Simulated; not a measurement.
# NiSe2 monolayer (2H): phonon inputs changed

Which inputs matter for the phonons of NiSe2 monolayer (2H), and which break the run?

Main program and level: unnamed code; DFT LDA, scalar-relativistic, plane waves, PAW; PAW set soft_1.

### Step 1. The starting structure

The cell holds 3 atoms: 1 Ni and 2 Se. Its edges and angles: a = 3.345 Å, b = 3.345 Å, c = 30.460 Å, α = 90.0°, β = 90.0°, γ = 120.0°. It derives from NiSe2. Vacuum lies along c.

As a file:

```cif
data_structure
_symmetry_space_group_name_H-M 'P 1'
_symmetry_Int_Tables_number 1
_cell_length_a 3.3451
_cell_length_b 3.3451
_cell_length_c 30.4600
_cell_angle_alpha 90.000
_cell_angle_beta 90.000
_cell_angle_gamma 120.000
_cell_volume 295.18
loop_
_atom_site_label
_atom_site_type_symbol
_atom_site_fract_x
_atom_site_fract_y
_atom_site_fract_z
_atom_site_occupancy
Ni1 Ni 0.33333 0.66667 0.32830 1
Se2 Se 0.66667 0.33333 0.37232 1
Se3 Se 0.66667 0.33333 0.28428 1
```

### Step 2. Modes at Γ

The cell comes from relaxations at this level that are not shown. The zone centre comes first: it holds the modes that light can see, as far as symmetry allows. No field response is asked, since the mesh shows no gap.

The input, input.yaml:

```yaml
crystal:
  lattice:
    - [3.3451446579, 0.0, 0.0]
    - [-1.672572329, 2.8969802531, 0.0]
    - [0.0, 0.0, 30.46]
  atoms:
    - { symbol: Ni, position: [0.3333333333, 0.6666666667, 0.3282994091] }
    - { symbol: Se, position: [0.6666666667, 0.3333333333, 0.3723234371] }
    - { symbol: Se, position: [0.6666666667, 0.3333333333, 0.2842753811] }
  periodic: [true, true, false]
kpoints:
  mp_grid: { grid: [18, 18, 1] }
hamiltonian:
  xc: lda
  pseudopotentials: { kind: paw, paw: { folder: soft_1 }, xc_functional: pbe }
scf:
  occupations: { method: methfessel_paxton, width: 0.2 }
output:
  eigenvalues: true
phonons:
  method: dfpt
```

Run with:

```
dft run input.yaml --threads 4 --pin off --max-ram 16384MiB --backend cpu --events-out ev --progress --plain --runs-dir out
```

Numbers of over 12 decimals in the logs are rounded to 6 here.

The program printed:

```text
Warning: crystal.symmetry: narrowed to the stabiliser of the run's FFT grids — unitary ops 12 → 6. A phonons.method: dfpt run fills in the rows of the dynamical matrix that it does not solve by its symmetry operations, which is exact only for operations that map its FFT grids onto themselves: filled in by any other, the frequencies could depend on the order in which like atoms are typed, or, by more than the grids' own error, on where the crystal sits among the grids' points. Excluded: 6 operations. The run can therefore solve more perturbations, solve them on more k-points, or both, and cost more. [rest of the remark cut]
Engine: dft, aarch64-unknown-linux-gnu
Pseudopotentials: kind: paw
Pseudopotential: Ni, paw, valence charge 18, recommended cutoff 420 eV (normal), soft_1/Ni.paw
Pseudopotential: Se, paw, valence charge 16, recommended cutoff 420 eV (normal), soft_1/Se.paw
Functional definition: SPW92
  exchange = slater_x
  correlation = pw_c
Crystal: 3 atoms, lattice volume = 295.182 Å³
Basis set: ecut = 420 eV, 5825 PW (Γ), exchange–correlation on 48×48×432 points (8 copies of the dense FFT grid, shifted against one another)
Bands: 30, of which v1, the nominal top of the filled ones, is band 25 counted from 1 (24 counted from 0)
Symmetry: 12 space group operations
k-points: 91 of 324 (irreducible under 2 space group operations, time reversal used)
Non-local potential: Ni, projectors of the file, l = 0: 3, l = 1: 2, l = 2: 3, l = 3: 1
Non-local potential: Se, projectors of the file, l = 0: 2, l = 1: 2, l = 2: 3, l = 3: 1
PAW form: soft (Blöchl's): semilocal exchange-correlation on the pseudo side does not see the compensation charge
PAW frozen core: Ni, regenerated for the run's functional, and the local potential with it (the file was generated under x = pbe(κ = 0.804, μ = 0.219515), c = pbe(β = 0.066725))
PAW frozen core: Se, regenerated for the run's functional, and the local potential with it (the file was generated under x = pbe(κ = 0.804, μ = 0.219515), c = pbe(β = 0.066725))
PAW one-centre angular grid: Ni, 590 points (default); XC on 64 Gauss nodes
PAW one-centre angular grid: Se, 590 points (default); XC on 64 Gauss nodes
Initial density: superposition of atomic densities (neutral atoms: chi_scale 0, normalization atom)
Initial wavefunctions: pseudopotential atomic-orbital guess
Functional: x = slater, c = lda
SCF iter   1: F=—  HF=-16541.753776 eV  |F-HF|=—  |Δ(HF+E_count)|=         —  Δρ=5.87e-2  dr2=1.27e1  ethr=3.10e-3  ⟨swp⟩=13.5  Hψ=17104  notcnv=0
preconditioner: auto → LDOS  [insulator: Δε(μ)=0.157 eV  Ē_g=9.883 eV  σ=0.200 eV  W_gap=0.61  n_scr=18 (ndim 8)  ℏωp=10.1 eV  f_vac=0.786  D(μ)=0.61/eV (n_scr^D=4)  ε∞_Penn≈2.1  β→1.0]
SCF iter   2: F=—  HF=-16545.294921 eV  |F-HF|=—  |Δ(HF+E_count)|=    3.54e0  S|Δr|=    0.00e0  Δρ=1.58e-1  dr2=8.47e1  ethr=3.10e-3  ⟨swp⟩=9.4  Hψ=25679  notcnv=0  recentre
automatic band count: the SCF goes on with 35 bands, as 30 were too few: they end inside the smearing window of the response
SCF iter   3: F=—  HF=-16540.483755 eV  |F-HF|=—  |Δ(HF+E_count)|=    4.81e0  S|Δr|=    0.00e0  Δρ=3.24e-2  dr2=3.61e0  ethr=3.10e-3  ⟨swp⟩=6.4  Hψ=9671  notcnv=0  defer=214
SCF iter   4: F=—  HF=-16540.091309 eV  |F-HF|=—  |Δ(HF+E_count)|=   3.92e-1  S|Δr|=    0.00e0  Δρ=6.52e-3  dr2=9.37e-2  ethr=3.10e-3  ⟨swp⟩=3.8  Hψ=5817  notcnv=0  defer=247
SCF iter   5: F=—  HF=-16540.078250 eV  |F-HF|=—  |Δ(HF+E_count)|=   1.31e-2  S|Δr|=    0.00e0  Δρ=1.25e-3  dr2=1.36e-2  ethr=1.87e-4  ⟨swp⟩=2.9  Hψ=5515  notcnv=0  defer=238
SCF iter   6: F=—  HF=-16540.076394 eV  |F-HF|=—  |Δ(HF+E_count)|=   1.86e-3  S|Δr|=    0.00e0  Δρ=6.47e-4  dr2=7.93e-4  ethr=2.72e-5  ⟨swp⟩=2.8  Hψ=4601  notcnv=0  defer=238
SCF iter   7: F=—  HF=-16540.076464 eV  |F-HF|=—  |Δ(HF+E_count)|=   7.00e-5  S|Δr|=    0.00e0  Δρ=2.86e-4  dr2=6.24e-4  ethr=1.59e-6  ⟨swp⟩=3.1  Hψ=5166  notcnv=0  defer=241
SCF iter   8: F=—  HF=-16540.076412 eV  |F-HF|=—  |Δ(HF+E_count)|=   5.22e-5  S|Δr|=    0.00e0  Δρ=2.14e-4  dr2=1.01e-4  ethr=1.25e-6  ⟨swp⟩=2.2  Hψ=3927  notcnv=0  defer=241
SCF iter   9: F=—  HF=-16540.076406 eV  |F-HF|=—  |Δ(HF+E_count)|=   5.77e-6  S|Δr|=    0.00e0  Δρ=2.88e-5  dr2=3.13e-6  ethr=2.02e-7  ⟨swp⟩=2.9  Hψ=4412  notcnv=0  defer=235
SCF iter  10: F=—  HF=-16540.076386 eV  |F-HF|=—  |Δ(HF+E_count)|=   2.00e-5  S|Δr|=    0.00e0  Δρ=3.58e-5  dr2=2.85e-6  ethr=6.26e-9  ⟨swp⟩=3.3  Hψ=5932  notcnv=0  defer=236
SCF iter  11: F=—  HF=-16540.076386 eV  |F-HF|=—  |Δ(HF+E_count)|=   9.56e-8  S|Δr|=    0.00e0  Δρ=1.65e-6  dr2=4.63e-9  ethr=5.70e-9  ⟨swp⟩=2.0  Hψ=3788  notcnv=0  defer=235
SCF iter  12: F=—  HF=-16540.076386 eV  |F-HF|=—  |Δ(HF+E_count)|=   7.03e-8  S|Δr|=    0.00e0  Δρ=5.92e-7  dr2=1.12e-9  ethr=9.25e-12  ⟨swp⟩=4.0  Hψ=7217  notcnv=0  defer=235
SCF iter  13: F=—  HF=-16540.076386 eV  |F-HF|=—  |Δ(HF+E_count)|=   2.53e-8  S|Δr|=    0.00e0  Δρ=1.66e-7  dr2=8.28e-11  ethr=2.24e-12  ⟨swp⟩=2.2  Hψ=4053  notcnv=0  defer=233
SCF iter  14: F=—  HF=-16540.076386 eV  |F-HF|=—  |Δ(HF+E_count)|=  4.62e-10  S|Δr|=    0.00e0  Δρ=9.83e-8  dr2=2.18e-11  ethr=1.00e-12  ⟨swp⟩=26.1  Hψ=29671  notcnv=0
SCF iter  15: F=-16540.076386 eV  HF=-16540.076386 eV  |F-HF|=1.46e-10  |Δ(HF+E_count)|=  3.78e-10  S|Δr|=    0.00e0  Δρ=1.87e-8  dr2=7.41e-13  ethr=1.00e-12  ⟨swp⟩=10.4  Hψ=16999  notcnv=0
the search or the solves at the SCF's close seem to have found levels that the self-consistency loop had missed (the run counts 2). By its estimate they hold under 1e-12 electrons; where the run keeps them, the occupations were computed again with them
SCF 1 converged in 15 iterations: F = -16540.076386 eV  dr2 = 7.41e-13
  greatest PAW one-centre occupation: 1.001 electrons in one spin orbital (limit 2), on the Ni atom at site 0 (counted from 0), in its partial waves of l = 1
DFPT response loops at Γ: preconditioner auto → none (partly filled bands, converged f_vac=0.788); β = 0.50; Broyden in place of MSR1
SCF converged after 15 iterations
Stability not checked: this state was not tested for a lower state beside it, because cold or Methfessel-Paxton smearing, or corrected tetrahedra, fill the levels in a way that the test cannot read (fill_not_monotonic; see scf.lower_state_search)
Free energy (F): -16540.076386 eV
Harris-Foulkes:  -16540.076386 eV  (|F-HF|=1.46e-10)
Internal energy: -16540.068261 eV  (E = F + TS)
E sigma→0 (E₀):  -16540.074355 eV
Entropy (-TS):   -0.008125 eV (-2.708 meV/atom)
Fermi energy:    -4.807939 eV
Step filling:    the computed levels leave a gap of 0.0360 eV = 0.2 smearing widths at the electron count; against every level under it full and every level over it empty, smearing changes F+E_penalty+E_count by -3.048 meV and its σ→0 estimate by -1.016 meV
--- Per-component energies (eV) ---
  E_band       = -1916.983146
  E_kinetic    = 564.523895
  E_local      = -154960.418484  (includes V_loc(G=0)·N_el)
  E_nonlocal   = -810.598425
  E_hartree    = 77303.416316
  E_xc         = -281.854235
  E_vxc        = -326.841440  (∫ρ·V_xc dr)
  E_paw        = -5683.442614  (= ΣΔE_a)
  E_vpaw       = -990.481328  (= ΣTr[D̂ρ^β])
  E_aug_tail   = 0.000009  (compensation charges beyond the density's cutoff)
  E_ewald      = 67323.436434
  E_core_change = 4.868841  (= ΣΔE_core)
  E_smearing   = -0.008125  (= −TS)
  E_closure    = 0.000000  (closes the sum)
  Σ components = -16540.076386   (vs F -16540.076386, Δ=0.00e0)
--- Band table (eV; the first three rows and the last of 91) ---
  k-point 0: bands = [... 21 lower, -6.7761, -6.1734, -3.7633, -3.7633, -3.4642, -3.4642, -0.9120 (-0.9123°), -0.3446 (-0.3502°), ... 6 higher]
  k-point 1: bands = [... 21 lower, -6.7912, -6.1163, -4.0178, -3.8540, -3.6873, -3.4686, -0.8112 (-0.8115°), -0.2860 (-0.2918°), ... 6 higher]
  k-point 2: bands = [... 21 lower, -6.8404, -5.9762, -4.5662, -4.2151, -4.1005, -3.4808, -0.6083 (-0.6087°), -0.1198 (-0.1256°), ... 6 higher]
  k-point 90: bands = [... 21 lower, -7.2803, -7.1510, -6.7316, -5.8574, -4.7844, -3.5524, -0.1142, 1.7956 (1.7957°), ... 6 higher]
  ° read free of the cell's end (the report's vacuum.weakly_bound_levels)
--- Phonons (Γ-DFPT): 6 representative perturbations + reference, on 91 of 324 k-points (Σ response iterations 32) ---
  ASR residual: 5.228e-5 → 0.000e0 eV/Å²; symmetrization residual: 1.978e-5 eV/Å²
  The last average, over the group as it would stand without the narrowing to the FFT grids, took up to 9.454e-6 eV/Å² of the zone centre's force constants
  ASR residual per site (eV/Å²): 3.69e-5 5.23e-5 2.43e-5
  Γ frequencies (cm⁻¹): 0.00 0.00 0.00 131.83 131.83 183.62 216.88 231.32 231.32
  non-analytic LO–TO correction: not included (Born effective charges unavailable; polar crystals: no LO–TO splitting at Γ)
```

It took 4 min on 4 threads of Arm Neoverse V1, shared host; peak memory 2.6 GiB; 15 min of CPU time.

In the SCF lines HF is the Harris–Foulkes energy and dr2 the Hartree energy of the density residual, in eV; the loop may stop once dr2 is under the threshold and the program's other checks hold. Hψ counts applications of the Hamiltonian.

This run has no spin polarisation, although Ni can carry a moment.

This step gave:

```
gap on the k-mesh                                       : 0 eV
sum-rule residual before enforcement                    : 5.23e-5 eV/Å²
point group                                             : -6m2
area per atom                                           : 3.23 Å²
highest optical mode at the zone centre (no LO-TO term) : 231.3 cm⁻¹
lowest optical zone-centre mode                         : 131.8 cm⁻¹
```

Patterns of degenerate modes are one choice out of their space. Modes at Γ, with each element's share of the kinetic energy:

| mode | frequency (cm⁻¹) | symmetry | Ni % | Se % |
| --- | --- | --- | --- | --- |
| 1 | 0.0 | acoustic | 27 | 73 |
| 2 | 0.0 | acoustic | 27 | 73 |
| 3 | 0.0 | acoustic | 27 | 73 |
| 4 | 131.8 | E'' | 0 | 100 |
| 5 | 131.8 | E'' | 0 | 100 |
| 6 | 183.6 | A1' | 0 | 100 |
| 7 | 216.9 | A2'' | 73 | 27 |
| 8 | 231.3 | E' | 73 | 27 |
| 9 | 231.3 | E' | 73 | 27 |

Displacements in mode 5 (131.8 cm⁻¹), the largest set to 1:
```
Ni1  0.00  0.00  0.00
Se2 -0.31 -1.00  0.00
Se3  0.31  1.00  0.00
```

Displacements in mode 9 (231.3 cm⁻¹), the largest set to 1:
```
Ni1  0.00  1.00  0.00
Se2  0.00 -0.37  0.00
Se3  0.00 -0.37  0.00
```

Before it was imposed, the acoustic sum rule was missed by 5.2e-5 eV/Å². Small misses are needed for a sound result but don't prove that mesh and cutoff are converged. The lowest optical mode is real, 132 cm⁻¹.

### Step 3. Response at finite wavevector

Stability and thermal properties need the whole zone. Linear response on a 4×4×1 q mesh gives force constants as far as a supercell of that size would.

Changes to input.yaml since step 2:

```diff
@@ -11,3 +11,3 @@
 kpoints:
-  mp_grid: { grid: [18, 18, 1] }
+  mp_grid: { grid: [20, 20, 1] }
 hamiltonian:
@@ -21 +21,10 @@
   method: dfpt
+  qmesh: [4, 4, 1]
+  temperatures: { t_max: 1000, t_step: 50 }
+  qpath:
+    path:
+      - [0.0, 0.0, 0.0]
+      - [0.5, 0.0, 0.0]
+      - [0.33333333, 0.33333333, 0.0]
+      - [0.0, 0.0, 0.0]
+    npoints: 10
```

The program printed:

```text
[...]
Crystal: 3 atoms, lattice volume = 295.182 Å³
Basis set: ecut = 420 eV, 5825 PW (Γ), exchange–correlation on 48×48×432 points (8 copies of the dense FFT grid, shifted against one another)
Bands: 30, of which v1, the nominal top of the filled ones, is band 25 counted from 1 (24 counted from 0)
Symmetry: 12 space group operations
k-points: 44 of 400 (irreducible under 6 space group operations, time reversal used)
[...]
SCF iter   1: F=—  HF=-16541.751511 eV  |F-HF|=—  |Δ(HF+E_count)|=         —  Δρ=5.87e-2  dr2=1.26e1  ethr=3.10e-3  ⟨swp⟩=13.3  Hψ=8258  notcnv=0
[...]
SCF iter  16: F=-16540.076840 eV  HF=-16540.076840 eV  |F-HF|=7.64e-11  |Δ(HF+E_count)|=  6.18e-11  S|Δr|=    0.00e0  Δρ=4.97e-9  dr2=9.07e-14  ethr=1.00e-12  ⟨swp⟩=14.5  Hψ=9781  notcnv=0
SCF 1 converged in 16 iterations: F = -16540.076840 eV  dr2 = 9.07e-14
[...]
phonons: the bands overlap, so this run is a metal and interpolates without the dipole-dipole term. If the crystal is really an insulator or semiconductor, its LO-TO splitting is missing
NSCF: frozen V_eff on 44 k-points
[...]
DFPT response loops at q = (0, 0, 0) (fractional): preconditioner auto → none (partly filled bands, converged f_vac=0.788); β = 0.50; Broyden in place of MSR1
[...]
SCF converged after 16 iterations
[...]
Free energy (F): -16540.076840 eV
[...]
Internal energy: -16540.070425 eV  (E = F + TS)
E sigma→0 (E₀):  -16540.075236 eV
Entropy (-TS):   -0.006414 eV (-2.138 meV/atom)
Fermi energy:    -4.806877 eV
[...]
--- Band table (eV; the first three rows and the last of 44) ---
  k-point 0: bands = [... 21 lower, -6.7750, -6.1707, -3.7601, -3.7601, -3.4607, -3.4607, -0.9108 (-0.9110°), -0.3440, ... 1 higher]
  k-point 1: bands = [... 21 lower, -6.7872, -6.1241, -3.9701, -3.8339, -3.6437, -3.4643, -0.8269 (-0.8272°), -0.2964, ... 1 higher]
  k-point 2: bands = [... 21 lower, -6.8263, -6.0043, -4.4459, -4.0954, -4.0380, -3.4744, -0.6520 (-0.6525°), -0.1604, ... 1 higher]
  k-point 43: bands = [... 21 lower, -7.4718, -7.1151, -7.0154, -5.7905, -5.0613, -3.3060, -0.0305, 0.6491, ... 1 higher]
  ° read free of the cell's end (the report's vacuum.weakly_bound_levels)
--- Phonons (Γ-DFPT): 6 representative perturbations + reference (Σ response iterations 25) ---
  ASR residual: 1.958e-5 → 0.000e0 eV/Å²; symmetrization residual: 5.487e-6 eV/Å²
[...]
ASR residual per site (eV/Å²): 1.96e-5 1.95e-5 1.92e-5
  Γ frequencies (cm⁻¹): 0.00 0.00 0.00 131.98 131.98 192.95 218.76 232.14 232.14
--- Phonons (arbitrary-q DFPT): 4 irreducible q on the 4×4×1 mesh ---
  q = [0.0000, 0.0000, 0.0000] (star 1, of the zone-centre solve; hermiticity 1.29e-6, symmetrization 3.47e-10, taken by the last average 3.78e-7): -0.00 -0.00 0.00 131.98 131.98 192.95 218.76 232.14 232.14
  q = [0.0000, 0.2500, 0.0000] (star 6, 9 solved perturbations on 210 of 400 k-point pairs; hermiticity 5.59e-6, symmetrization 5.99e-10, taken by the last average 1.87e-6): 35.03 56.90 64.99 122.35 145.00 149.64 214.10 221.82 222.98
[...]
q = [0.2500, 0.2500, 0.0000] (star 6, 6 solved perturbations in 1830 linear systems a pass and spin channel, the states on 400 of 400 k-point pairs; hermiticity 9.79e-7, symmetrization 5.42e-10, taken by the last average 8.09e-7): 52.03 64.37 76.03 126.35 146.41 149.69 200.89 227.71 255.20
  sum rule: each row above includes the acoustic sum rule's correction from the zone centre's row sums; it moved no ω² by more than (0.30 cm⁻¹)²
  mesh force constants: q→R imaginary residual 3.98e-18; ASR residual 1.958e-5 → 0.000e0 eV/Å²; symmetrization residual 6.217e-15 eV/Å²
  interpolated dispersion: 31 rows × 9 modes
  density of states and harmonic sums: on the 24×24×1 q-mesh, interpolated from the force constants of a 4×4×1 supercell (no non-analytic term)
  largest difference from the sums on the solved wave vectors: F 4.76e-2 eV, S 5.89e-5 and C_V 1.15e-5 eV/K
  zero-point energy: 0.078802 eV/cell   skipped modes (ω ≤ 0): 7, of them read as no rigid motion or as one in doubt: 4 (5.208e-2 modes/cell left out, lowest -4.64 cm⁻¹)   left out of the sums: 6.37e-3 of the cell's modes: C_V's classical limit lies that fraction below 3 k_B per atom; for a crystal, a wire or a layer, F and S can be off by more, and a phonons.interpolated_qmesh denser along its periods is the remedy for the sampling
```

Run time: 27 min. Hardware: 4 threads; peak memory 6.5 GiB; 1.8 h of CPU time.

This step gave:

```
sum-rule residual before enforcement                    : 1.96e-5 eV/Å²
lowest frequency on the path                            : -4.021 cm⁻¹
highest frequency on the path or at a solved wavevector : 256.3 cm⁻¹
highest optical mode at the zone centre (no LO-TO term) : 232.1 cm⁻¹
lowest optical zone-centre mode                         : 132.0 cm⁻¹
lowest mode on the q mesh (acoustic modes at Γ apart)   : 35.03 cm⁻¹
```

Frequencies (cm⁻¹) solved at each irreducible wavevector; negative means imaginary. Frequencies by wavevector, by row:

| q in reciprocal lattice units | star | mode 1 | mode 2 | mode 3 | mode 4 | mode 5 | mode 6 | mode 7 | mode 8 | mode 9 |
| --- | --- | --- | --- | --- | --- | --- | --- | --- | --- | --- |
| 0 0 0 | 1 | 0 | 0 | 0 | 132 | 132 | 192.9 | 218.8 | 232.1 | 232.1 |
| 0 0.25 0 | 6 | 35 | 56.9 | 65 | 122.3 | 145 | 149.6 | 214.1 | 221.8 | 223 |
| 0 -0.5 0 | 3 | 55.6 | 63.5 | 87 | 132.2 | 140.4 | 145.9 | 221 | 232.2 | 254.5 |
| 0.25 0.25 0 | 6 | 52 | 64.4 | 76 | 126.3 | 146.4 | 149.7 | 200.9 | 227.7 | 255.2 |

Symmetry leaves 4 wavevectors to solve. The lowest mode among them, the acoustic zeros apart, lies at q = (0, 0.25, 0) and is real, 35.0 cm⁻¹.

### Step 4. Test: a path without a q mesh

The change under test: a path without a q mesh. Against the base run the input also has a 18×18×1 k mesh and a cap on SCF iterations.

This step: DFT LDA, scalar-relativistic, plane waves, PAW.

input.yaml, the sections that differ from step 3:

```yaml
kpoints:
  mp_grid: { grid: [18, 18, 1] }
scf:
  occupations: { method: methfessel_paxton, width: 0.2 }
  max_iter: 70
phonons:
  method: dfpt
  qpath: { path: [[0, 0, 0], [0.5, 0, 0]], npoints: 10 }
# crystal, hamiltonian, output: as in step 3
```

The program printed:

```text
Error: invalid value for `phonons.qpath`: set with method: dfpt but no qmesh — the dispersion is interpolated from the force constants that qmesh's solves give; without qmesh the run has at most the zone centre's force constants, and it interpolates nothing from them; set qmesh ([4, 4, 4], say), the mesh of wave vectors that is solved, alongside qpath
```

Wall time 0.03 s (4 threads); peak memory 0.033 GiB.

The input was rejected at the start.

The program's message: “Error: invalid value for `phonons.qpath`: set with method: dfpt but no qmesh — the dispersion is interpolated from the force constants that qmesh's solves give; without qmesh the run has at most the z …”

The fault put into the input: a path without a q mesh.

(Part 1 of 2 ends here.)

[Logs are printed without paths, hosts, clocks, repeated set-up lines and the standing remarks that a program may print on its own settings, such as how far it seeks lower states.]

[Hosts, paths, dates, database ids (printed as entryN), source tags and the programs' standing remarks are cut or masked in the printed files.]
